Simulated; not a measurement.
# Al chain started as a zigzag under tension and compression, part 2 of 2

Aim: how do moment and conductance of the Al chain started as a zigzag follow its length?

DFT PBE, plane waves, PAW; relaxation of a chain's period (the session's first sound run).

So far, conductance of the lead as this run defines it (G₀): step 4 (the chain at a fixed length, period over the relaxed period …) 2.00; step 6 (period over the relaxed period 0.92, k-mesh 1×1×36) 2.00; step 8 (period over the relaxed period 0.96, k-mesh 1×1×34) 2.00; step 10 (period over the relaxed period 1, k-mesh 1×1×33) 2.00; step 12 (period over the relaxed period 1.04, k-mesh 1×1×32) 2.74.

In doubt: warnings of the run leave room for a lower electronic state (step 19), so energies may not be the lowest and differences between runs may mislead.

## 14. The chain at a fixed length, period over the relaxed period 1.08, k-mesh 1×1×31

This step: DFT PBE, plane waves, PAW; channels and complex bands of a perfect chain.

The period is set to 1.08 times the relaxed one: the two rows can move towards or away from each other, so bond angles take up part of the strain.

Contents of input.yaml:

```yaml
crystal:
  lattice:
    - [9.0, 0.0, 0.0]
    - [0.0, 7.5, 0.0]
    - [0.0, 0.0, 2.6530061133]
  atoms:
    - { symbol: Al, position: [0.3669858359, 0.5, 0.0], spin: 0.5 }
    - { symbol: Al, position: [0.6330141641, 0.5, 0.5], spin: 0.5 }
magnetization:
  spin_polarized: true
kpoints:
  mp_grid: { grid: [1, 1, 31] }
scf:
  occupations: { method: fermi_dirac, width: 0.05 }
hamiltonian:
  xc: pbe
output:
  transmission:
    e_range: [-2, 2]
    de: 0.035
    kmesh: [1, 1]
    reduced_basis: true
    leads: [[0, 0]]
  stress: true
```

Started as:

```bash
$ dft run input.yaml --threads 4 --pin off --max-ram 8192MiB --backend cpu --events-out ev --progress --plain --runs-dir out
```

The job ended after 34 s (4 threads of Arm Neoverse V1, shared host; peak memory 0.53 GiB; 1.9 min of CPU time).

At the computed energy nearest the Fermi level there are 4 spin-up and 4 spin-down channels, and the thermal average gives 4.00 G₀. The change of length costs 0.181 eV a cell and leaves no moment.

For the conductance of the lead as this run defines it, step 4 gave 2.00 G₀; this run, with period over the relaxed period 1.08 and k-mesh 1×1×31, gives 4.00 G₀ (+100 %).

## 15. At a strained period, period over the relaxed period 1.13, k-mesh 1×1×29

This step: DFT PBE, plane waves, PAW; relaxation at a fixed period.

The period is set to 1.13 times the relaxed one and the atoms relax within it: the two rows can move towards or away from each other, so bond angles take up part of the strain.

The cell differs from the one that the last finished run ended in (c 2.653 → 2.776 Å).

input.yaml, the sections that differ from step 14:

```yaml
crystal:
  lattice:
    - [9.0, 0.0, 0.0]
    - [0.0, 7.5, 0.0]
    - [0.0, 0.0, 2.7758304704]
  atoms:
    - { symbol: Al, position: [0.36664944, 0.5, 0.0], spin: 0.5 }
    - { symbol: Al, position: [0.63335056, 0.5, 0.5], spin: 0.5 }
kpoints:
  mp_grid: { grid: [1, 1, 29] }
relax:
  max_steps: 40
# magnetization, scf, hamiltonian: as in step 14
# output: removed
```

It took 3.4 s on 4 threads; peak memory 0.39 GiB.

The relaxation ends 1.9 meV an atom lower, with a largest force component of 5.4e-4 eV/Å.

## 16. At a set period, period over the relaxed period 1.13, k-mesh 1×1×29

This step: DFT PBE, plane waves, PAW; channels and complex bands of a perfect chain.

The period is set to 1.13 times the relaxed one: the two rows can move towards or away from each other, so bond angles take up part of the strain.

input.yaml, the sections that differ from step 15:

```yaml
crystal:
  lattice:
    - [9.0, 0.0, 0.0]
    - [0.0, 7.5, 0.0]
    - [0.0, 0.0, 2.7758304704]
  atoms:
    - { symbol: Al, position: [0.3694201423, 0.5, 0.0], spin: 0.5 }
    - { symbol: Al, position: [0.6305798577, 0.5, 0.5], spin: 0.5 }
output:
  transmission:
    e_range: [-2, 2]
    de: 0.035
    kmesh: [1, 1]
    reduced_basis: true
    leads: [[0, 0]]
  stress: true
# magnetization, kpoints, scf, hamiltonian: as in step 15
# relax: removed
```

Run time: 32 s. Hardware: 4 threads; peak memory 0.52 GiB; 1.9 min of CPU time.

Open channels of the lead against energy, zero at the Fermi level:

| energy (eV) | spin up | spin down |
| --- | --- | --- |
| -2.000 | 2 | 2 |
| -1.895 | 2 | 2 |
| -1.790 | 2 | 2 |
| -1.685 | 2 | 2 |
| -1.615 | 2 | 2 |
| -1.510 | 2 | 2 |
| -1.405 | 2 | 2 |
| -1.300 | 2 | 2 |
| -1.195 | 0 | 0 |
| -1.090 | 0 | 0 |
| -0.985 | 0 | 0 |
| -0.915 | 0 | 0 |
| -0.810 | 1 | 1 |
| -0.705 | 1 | 1 |
| -0.600 | 1 | 1 |
| -0.495 | 4 | 4 |
| -0.390 | 4 | 4 |
| -0.285 | 4 | 4 |
| -0.215 | 4 | 4 |
| -0.110 | 4 | 4 |
| -0.005 | 4 | 4 |
| 0.100 | 4 | 4 |
| 0.205 | 4 | 4 |
| 0.310 | 4 | 4 |
| 0.415 | 4 | 4 |
| 0.485 | 4 | 4 |
| 0.590 | 4 | 4 |
| 0.695 | 4 | 4 |
| 0.800 | 4 | 4 |
| 0.905 | 4 | 4 |
| 1.010 | 4 | 4 |
| 1.115 | 4 | 4 |
| 1.185 | 4 | 4 |
| 1.290 | 4 | 4 |
| 1.395 | 4 | 4 |
| 1.500 | 4 | 4 |
| 1.605 | 4 | 4 |
| 1.710 | 5 | 5 |
| 1.815 | 5 | 5 |
| 1.885 | 5 | 5 |

At the computed energy nearest the Fermi level there are 4 spin-up and 4 spin-down channels, and the thermal average gives 4.00 G₀. The change of length costs 0.343 eV a cell and leaves no moment.

## 17. Strain along the wire, period over the relaxed period 1.2, k-mesh 1×1×28

This step: DFT PBE, plane waves, PAW; relaxation at a fixed period.

The period is set to 1.2 times the relaxed one and the atoms relax within it: the two rows can move towards or away from each other, so bond angles take up part of the strain.

The cell differs from the one that the last finished run ended in (c 2.776 → 2.948 Å).

input.yaml, the sections that differ from step 16:

```yaml
crystal:
  lattice:
    - [9.0, 0.0, 0.0]
    - [0.0, 7.5, 0.0]
    - [0.0, 0.0, 2.9477845704]
  atoms:
    - { symbol: Al, position: [0.36664944, 0.5, 0.0], spin: 0.5 }
    - { symbol: Al, position: [0.63335056, 0.5, 0.5], spin: 0.5 }
kpoints:
  mp_grid: { grid: [1, 1, 28] }
relax:
  max_steps: 40
# magnetization, scf, hamiltonian: as in step 16
# output: removed
```

Run time: 5.4 s. Hardware: 4 threads; peak memory 0.4 GiB; 20 s of CPU time.

The relaxation ends 7.1 meV an atom lower, with a largest force component of 0.0025 eV/Å.

## 18. At a set period, period over the relaxed period 1.2, k-mesh 1×1×28

This step: DFT PBE, plane waves, PAW; channels and complex bands of a perfect chain.

The period is set to 1.2 times the relaxed one: the two rows can move towards or away from each other, so bond angles take up part of the strain.

input.yaml, the sections that differ from step 17:

```yaml
crystal:
  lattice:
    - [9.0, 0.0, 0.0]
    - [0.0, 7.5, 0.0]
    - [0.0, 0.0, 2.9477845704]
  atoms:
    - { symbol: Al, position: [0.3720510929, 0.5, 0.0], spin: 0.5 }
    - { symbol: Al, position: [0.6279489071, 0.5, 0.5], spin: 0.5 }
output:
  transmission:
    e_range: [-2, 2]
    de: 0.035
    kmesh: [1, 1]
    reduced_basis: true
    leads: [[0, 0]]
  stress: true
# magnetization, kpoints, scf, hamiltonian: as in step 17
# relax: removed
```

Elapsed: 27 s, on 4 threads; peak memory 0.49 GiB.

At the computed energy nearest the Fermi level there are 4 spin-up and 4 spin-down channels, and the thermal average gives 4.00 G₀. The change of length costs 0.592 eV a cell and leaves no moment.

For the conductance of the lead as this run defines it, step 4 gave 2.00 G₀; this run, with period over the relaxed period 1.2 and k-mesh 1×1×28, gives 4.00 G₀ (+100 %).

## 19. At a strained period, period over the relaxed period 1.3, k-mesh 1×1×26

This step: DFT PBE, plane waves, PAW; relaxation at a fixed period.

The period is set to 1.3 times the relaxed one and the atoms relax within it: the two rows can move towards or away from each other, so bond angles take up part of the strain.

The cell differs from the one that the last finished run ended in (c 2.948 → 3.193 Å).

input.yaml, the sections that differ from step 18:

```yaml
crystal:
  lattice:
    - [9.0, 0.0, 0.0]
    - [0.0, 7.5, 0.0]
    - [0.0, 0.0, 3.1934332846]
  atoms:
    - { symbol: Al, position: [0.36664944, 0.5, 0.0], spin: 0.5 }
    - { symbol: Al, position: [0.63335056, 0.5, 0.5], spin: 0.5 }
kpoints:
  mp_grid: { grid: [1, 1, 26] }
relax:
  max_steps: 40
# magnetization, scf, hamiltonian: as in step 18
# output: removed
```

Wall time 10 s (4 threads); peak memory 0.42 GiB; 38 s of CPU time.

The relaxation ends 26 meV an atom lower, with a largest force component of 2.7e-4 eV/Å.

## 20. The series together

Times are for 4 threads of Arm Neoverse V1, shared host. Results by setting:

| no. | period over the relaxed period | k-mesh | free energy less the lowest (eV) | time | memory (GiB) |
| --- | --- | --- | --- | --- | --- |
| 1 | 0.88 | 1×1×38 | 0.9716 | 3.5 s | 0.36 |
| 2 | 0.92 | 1×1×36 | 0.3807 | 3.4 s | 0.37 |
| 3 | 0.96 | 1×1×34 | 0.08046 | 3 s | 0.37 |
| 4 | 1 | 1×1×33 | 0 | 3.5 s | 0.38 |
| 5 | 1.04 | 1×1×32 | 0.06568 | 2.3 s | 0.38 |
| 6 | 1.08 | 1×1×31 | 0.1780 | 2.7 s | 0.38 |
| 7 | 1.13 | 1×1×29 | 0.3397 | 3.4 s | 0.39 |
| 8 | 1.2 | 1×1×28 | 0.5879 | 5.4 s | 0.4 |
| 9 | 1.3 | 1×1×26 | 0.9368 | 10 s | 0.42 |

## 21. At a set period, period over the relaxed period 1.3, k-mesh 1×1×26

This step: DFT PBE, plane waves, PAW; channels and complex bands of a perfect chain.

The period is set to 1.3 times the relaxed one: the two rows can move towards or away from each other, so bond angles take up part of the strain.

input.yaml, the sections that differ from step 19:

```yaml
crystal:
  lattice:
    - [9.0, 0.0, 0.0]
    - [0.0, 7.5, 0.0]
    - [0.0, 0.0, 3.1934332846]
  atoms:
    - { symbol: Al, position: [0.3812917004, 0.5, 0.0], spin: 0.5 }
    - { symbol: Al, position: [0.6187082996, 0.5, 0.5], spin: 0.5 }
output:
  transmission:
    e_range: [-2, 2]
    de: 0.035
    kmesh: [1, 1]
    reduced_basis: true
    leads: [[0, 0]]
  stress: true
# magnetization, kpoints, scf, hamiltonian: as in step 19
# relax: removed
```

Elapsed: 29 s, on 4 threads; peak memory 0.5 GiB.

At the computed energy nearest the Fermi level there are 4 spin-up and 3 spin-down channels, and the thermal average gives 3.56 G₀. The change of length costs 0.942 eV a cell and leaves an absolute moment of 0.29 μB a cell.

Between step 4 and this run (period over the relaxed period 1.3 and k-mesh 1×1×26) the value for the conductance of the lead as this run defines it moves from 2.00 G₀ to 3.56 G₀ (+78 %).

## 22. The series together

Times are for 4 threads of Arm Neoverse V1, shared host. The series side by side:

| no. | period over the relaxed period | conductance of the lead as this run defines it (G₀) | absolute moment (μB) | energy at zero smearing less the lowest (eV) | time | memory (GiB) |
| --- | --- | --- | --- | --- | --- | --- |
| 1 | 0.88 | 2.000 | 0 | 0.9696 | 36 s | 0.49 |
| 2 | 0.92 | 2.000 | 0 | 0.3814 | 34 s | 0.5 |
| 3 | 0.96 | 2.000 | 0 | 0.07871 | 34 s | 0.5 |
| 4 | 1 | 2.000 | 0 | 0 | 37 s | 0.55 |
| 5 | 1.04 | 2.738 | 0 | 0.06825 | 36 s | 0.53 |
| 6 | 1.08 | 4.000 | 0 | 0.1806 | 34 s | 0.53 |
| 7 | 1.13 | 4.000 | 0 | 0.3427 | 32 s | 0.52 |
| 8 | 1.2 | 4.000 | 0 | 0.5918 | 27 s | 0.49 |
| 9 | 1.3 | 3.558 | 0.2945 | 0.9420 | 29 s | 0.5 |

## 23. The same system on other settings: hamiltonian.xc = "r2scan"

This step: DFT r2SCAN, plane waves, PAW; channels and complex bands of a perfect chain; changed: hamiltonian.xc = "r2scan".

The atoms of the run at the relaxed period are kept and the input is varied, to see whether the result depends on it.

input.yaml, the sections that differ from step 21:

```yaml
crystal:
  lattice:
    - [9.0, 0.0, 0.0]
    - [0.0, 7.5, 0.0]
    - [0.0, 0.0, 2.456487142]
  atoms:
    - { symbol: Al, position: [0.3659816247, 0.5, 0.0], spin: 0.5 }
    - { symbol: Al, position: [0.6340183753, 0.5, 0.5], spin: 0.5 }
kpoints:
  mp_grid: { grid: [1, 1, 33] }
hamiltonian:
  xc: r2scan
# magnetization, scf, output: as in step 21
```

It took 73 s on 4 threads; peak memory 0.89 GiB; 4.4 min of CPU time.

This step gave:

```
energy at zero smearing                                   : -1078.5243 eV
channels at the energy nearest the Fermi level, spin up   : 2
channels at the energy nearest the Fermi level, spin down : 2
conductance of the lead as this run defines it            : 2.000 G₀
```

Table of open channels of the lead by energy, zero at the Fermi level:

| energy (eV) | spin up | spin down |
| --- | --- | --- |
| -2.00 | 2 | 2 |
| -1.90 | 2 | 2 |
| -1.79 | 2 | 2 |
| -1.69 | 2 | 2 |
| -1.58 | 1 | 1 |
| -1.48 | 1 | 1 |
| -1.37 | 2 | 2 |
| -1.23 | 2 | 2 |
| -1.12 | 2 | 2 |
| -1.02 | 2 | 2 |
| -0.92 | 2 | 2 |
| -0.81 | 2 | 2 |
| -0.70 | 2 | 2 |
| -0.60 | 2 | 2 |
| -0.49 | 2 | 2 |
| -0.39 | 2 | 2 |
| -0.28 | 2 | 2 |
| -0.18 | 2 | 2 |
| -0.07 | 2 | 2 |
| -0.01 | 2 | 2 |
| 0.07 | 2 | 2 |
| 0.17 | 2 | 2 |
| 0.28 | 2 | 2 |
| 0.38 | 2 | 2 |
| 0.48 | 2 | 2 |
| 0.59 | 2 | 2 |
| 0.69 | 2 | 2 |
| 0.80 | 4 | 4 |
| 0.91 | 4 | 4 |
| 1.01 | 4 | 4 |
| 1.11 | 5 | 5 |
| 1.22 | 5 | 5 |
| 1.36 | 5 | 5 |
| 1.47 | 5 | 5 |
| 1.57 | 5 | 5 |
| 1.68 | 5 | 5 |
| 1.78 | 5 | 5 |
| 1.89 | 5 | 5 |
| 1.99 | 5 | 5 |

It took 73 s against 37 s for the run it varies, and the conductance is 2.00 G₀ against 2.00 G₀.

The channels at the energy nearest the Fermi level, spin up, channels at the energy nearest the Fermi level, spin down and conductance of the lead as this run defines it stay within 0.2 % plus 0.001 of the run it varies.

Against step 10 (now r2SCAN and cutoff 500 eV), the conductance of the lead as this run defines it stays at 2.00 G₀ and the pressure goes from -0.108 GPa to -0.353 GPa.

## 24. Summary of results

* relaxed cell length: 2.456 Å
* conductance at period × 0.88: 2.00 G₀
* conductance at period × 1.0: 2.00 G₀
* conductance at period × 1.13: 4.00 G₀
* conductance at period × 1.3: 3.56 G₀
* absolute moment at period × 0.88: 0 μB
* absolute moment at period × 1.0: 0 μB
* absolute moment at period × 1.3: 0.295 μB

In words: In these runs no moment survives at the shortest period, and one is present from a factor of 1.3 on. The conductance goes from 2.00 G₀ at the shortest period to 3.56 G₀ at the longest, as band edges move through the Fermi level. At the relaxed period it forms two rows 2.40 Å apart, with 2.70 Å between atoms of unlike rows and 2.46 Å along a row: a strip of triangles. Transport is coherent and elastic here: the atoms are frozen, so scattering by vibrations plays no part. No search over magnetic orders was made; another may lie lower.

[Logs are printed without paths, hosts, clocks, repeated set-up lines and the standing remarks that a program may print on its own settings, such as how far it seeks lower states.]

[Hosts, paths, dates, database ids (printed as entryN), source tags and the programs' standing remarks are cut or masked in the printed files.]
